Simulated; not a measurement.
# Si2MoN4 (MoSi2N4 type monolayer): band gap by G0W0 on PBEsol, part 3 of 3

Wanted: the fundamental gap of Si2MoN4 (MoSi2N4 type monolayer) with a many-body correction, and what it costs.

PBEsol, then G0W0 on it, plane waves, PAW. Known limits of the many-body steps: not at the basis limit; coarse mesh for a sheet; no spin-orbit coupling.

So far. Step 3 (Bands along the symmetry lines): The gap is indirect, with the least direct gap 0.37 eV higher. Step 4 (One-shot GW): The gap on the mesh goes from 1.78 eV to 2.70 eV, a correction of +0.92 eV. Between the two edge states, bare exchange in place of the xc potential would open the gap by 5.34 eV, and correlation takes back 4.42 eV.

### Step 4. One-shot GW (continued)

Level of this step: G0W0 on PBEsol, plane waves, PAW; PAW set soft_1.

How the two edges are built up, in eV (the quasiparticle level is the starting level plus Σx plus Σc less Vxc):

| run | edge | start | Σx | Σc | Vxc | Z | QP |
| --- | --- | --- | --- | --- | --- | --- | --- |
| G0W0 | valence top | -5.41 | -20.96 | 1.20 | -19.95 | 0.76 | -5.23 |
| G0W0 | conduction bottom | -3.63 | -17.26 | -3.22 | -21.58 | 0.76 | -2.53 |

### Step 5. Spin-orbit coupling

Spin-orbit coupling can split or shift the edges; a non-collinear run measures by how much.

This step: DFT, PBEsol with spin-orbit coupling, plane waves, PAW; PAW set soft_1.

input.yaml reads:

```yaml
crystal:
  lattice:
    - [2.8780340229, 0.0, 0.0]
    - [-1.4390170115, 2.4924505768, 0.0]
    - [0.0, 0.0, 37.1]
  atoms:
    - { symbol: Mo, position: [0.0, 0.0, 0.5] }
    - { symbol: "N", position: [0.3333333333, 0.6666666667, 0.5332612056] }
    - { symbol: "N", position: [0.3333333333, 0.6666666667, 0.4667387944] }
    - { symbol: Si, position: [0.3333333333, 0.6666666667, 0.5800318078] }
    - { symbol: Si, position: [0.3333333333, 0.6666666667, 0.4199681922] }
    - { symbol: "N", position: [0.6666666667, 0.3333333333, 0.593824925] }
    - { symbol: "N", position: [0.6666666667, 0.3333333333, 0.406175075] }
  periodic: [true, true, false]
kpoints:
  mp_grid: { grid: [9, 9, 1] }
  band_path:
    path: [[0.0, 0.0, 0.0], [0.5, 0.0, 0.0], [0.3333333333, 0.3333333333, 0.0]]
    npoints: 1
hamiltonian:
  xc: pbesol
  pseudopotentials: { kind: paw_fr, paw: { folder: soft_1 }, xc_functional: pbe }
scf:
  occupations: { method: fixed }
  n_extra_bands: 12
magnetization:
  noncollinear: true
  spin_orbit: true
output:
  eigenvalues: true
  forces: true
  stress: true
```

Command:

```console
dft run input.yaml --threads 2 --pin off --max-ram 92160MiB --backend cuda --events-out ev --progress --plain --runs-dir out --devices 1 --max-vram 13GiB
```

Numbers of over 12 decimals in the logs are rounded to 6 here.

Output:

```text
[...]
GPUs: using 1 of 1 available (devices: 1).
[...]
non-collinear run that drives no moment, with spin-orbit: no starting moment large enough to seed its density (crystal.atoms[].spin), no starting occupations that ask for one, no magnetisation constraint and no magnetic field, so the semilocal B_xc is pinned to zero
[...]
GPU FFT provider: cuFFT
GPU libraries: cuBLAS 13.8.2, cuFFT 12.4.0, cuSOLVER 12.3.4
Crystal: 7 atoms, lattice volume = 266.132 Å³
Basis set: ecut = 420 eV, 5223 PW (Γ), exchange–correlation on 40×40×500 points (8 copies of the dense FFT grid, shifted against one another)
Bands: 54, of which v1, the nominal top of the filled ones, is band 42 counted from 1 (41 counted from 0)
Symmetry: 12 space group operations + 12 with time reversal
[...]
k-points: 12 of 81 (time reversal used)
Projection manifold: j_resolved (fully-relativistic pseudo-atomic orbitals)
[...]
GPU buffer pool allocated for 100000 grid points (all kernels)
[...]
SCF iter   1: F=—  HF=-7672.332177 eV  |F-HF|=—  |Δ(HF+E_count)|=         —  Δρ=1.04e-1  dr2=3.38e1  dr2_m=0.00e0 (ungated)  ethr=3.10e-3  |M|=0.00e0 ∫|m|=0.00e0 μB  |m|>n=0.0e0 m-floor=0.0e0 τ_xc=0.0e0  β_m=0.30  ⟨swp⟩=8.5  Hψ=4725  notcnv=0  defer=91
[...]
spin=Noncollinear: Resta preconditioning applied to the charge; magnetization (m_x, m_y, m_z) channels mix plain (no charge-response kernel on spin).
[...]
site 1: m = (+0.0000, +0.0000, +0.0000) μB, |m| = 0.0000 μB  (R = 0.72 Å)
  site 2: m = (+0.0000, +0.0000, +0.0000) μB, |m| = 0.0000 μB  (R = 0.72 Å)
  site 3: m = (+0.0000, +0.0000, +0.0000) μB, |m| = 0.0000 μB  (R = 0.72 Å)
  site 4: m = (+0.0000, +0.0000, +0.0000) μB, |m| = 0.0000 μB  (R = 0.72 Å)
  site 5: m = (+0.0000, +0.0000, +0.0000) μB, |m| = 0.0000 μB  (R = 0.72 Å)
  site 6: m = (+0.0000, +0.0000, +0.0000) μB, |m| = 0.0000 μB  (R = 0.72 Å)
Free energy (F): -7663.079553 eV
[...]
Internal energy: -7663.079553 eV  (E = F + TS)
E sigma→0 (E₀):  -7663.079553 eV
Fermi energy:    -5.413506 eV
[...]
--- Forces (eV/Å), atoms counted from 1 ---
  atom   1  Mo     0.00000000    -0.00000000     0.00000000
  atom   2  N      0.00000000    -0.00000000     0.02014224
  atom   3  N     -0.00000000    -0.00000000    -0.02014224
  atom   4  Si     0.00000000    -0.00000000     0.08664802
  atom   5  Si     0.00000000    -0.00000000    -0.08664802
  atom   6  N      0.00000000     0.00000000     0.03718899
  atom   7  N     -0.00000000     0.00000000    -0.03718899
  max |Σ_I F_I| component: 4.26e-16 eV/Å
--- 2D stress c σ (N/m, compression-positive) ---
        3.285325       0.000000       0.000000
       -0.000000       3.285325       0.000000
        0.000000       0.000000       0.000000
  P = ½ c Tr σ = 3.2853 N/m
--- Band table (eV; the first three rows and the last of 12) ---
  k-point 0: bands = [... 38 lower, -7.7994, -7.7994, -5.4135, -5.4135, -2.6046, -2.6046, -2.5145, -2.5145, ... 8 higher]
  k-point 1: bands = [... 38 lower, -7.5930, -7.5930, -5.6815, -5.6815, -2.7476, -2.7476, -2.5910, -2.5910, ... 8 higher]
  k-point 2: bands = [... 38 lower, -7.7263, -7.7263, -6.4317, -6.4317, -2.6971, -2.6971, -2.6115, -2.6115, ... 8 higher]
  k-point 11: bands = [... 38 lower, -7.7139, -7.6835, -5.8429, -5.7150, -3.6371, -3.6344, -1.3091, -1.1257, ... 8 higher]
[key lines of the parts left out:]
SCF converged after 10 iterations
Magnetization: |M| = 0.0000 μB,  M = (+0.0000, +0.0000, +0.0000) μB
```

Run time: 9.8 s. Hardware: 1 × NVIDIA H100 80GB HBM3 (shared by 6 runs) with 2 threads of AMD EPYC 7R13 (Zen 3), shared host; peak memory 1 GiB; 14 s of CPU time.

Numbers from this step:

* gap: 1.776 eV
* valence top at: Γ
* conduction bottom at: K
* least direct gap: 2.078 eV
* cell height: 37.1 Å
* thickness between outer atoms: 6.962 Å
* ionisation potential (top face): 5.414 eV
* electron affinity (top face): 3.637 eV

The gap is that of PBEsol.

With spin-orbit coupling the PBEsol gap goes from 1.779 eV to 1.776 eV, a change of −0.003 eV, read at the same corners and edge points and on the mesh. Added to the G0W0 gap, 2.697 eV, it gives 2.695 eV.

### Step 6. What came out

* PBEsol gap: 1.78 eV, indirect
* G0W0 gap on the mesh: 2.70 eV, from k = Γ to k = (0.333, 0.333, 0.000)
* with the spin-orbit change: 2.69 eV
* GW settings: 9×9×1 mesh, 316 empty bands, screening to 65 eV, PAW set soft_1 files
* known limits: not at the basis limit; coarse mesh for a sheet

The correction moves the gap on the mesh from 1.78 eV to 2.70 eV (+0.92 eV): the valence edge shifts by +0.19 eV and the conduction edge by +1.10 eV on the run's own scale; in a sheet such absolute shifts are far from their band limit. Z is 0.76 and 0.76 at the edges, as usual for well-defined quasiparticles. The GW step took 60 s, about 8.7 times the 7 s of the PBEsol step. The run is at finite bands, cutoff and mesh; with a second rung (151 bands and 36 eV gave 2.75 eV, 337 bands and 65 eV 2.70 eV), a line in one over the bands estimates the limit at 2.65 eV on this mesh. The mesh in the plane is coarse for a sheet; gap and any exciton binding can still move on denser ones.

[Paths, hosts, dates, memory and timing lines, banners, echoed tables and standing remarks are left out of the program output.]

[Logs are printed without paths, hosts, clocks, repeated set-up lines and the standing remarks that a program may print on its own settings, such as how far it seeks lower states.]

[Runs of the session that timed out or met a known fault of the program may be left out.]

[Cells called generated may have been cut or substituted from an entry of the Crystallography Open Database or the Materials Project.]

[Hosts, paths, dates, database ids (printed as entryN), source tags and the programs' standing remarks are cut or masked in the printed files.]
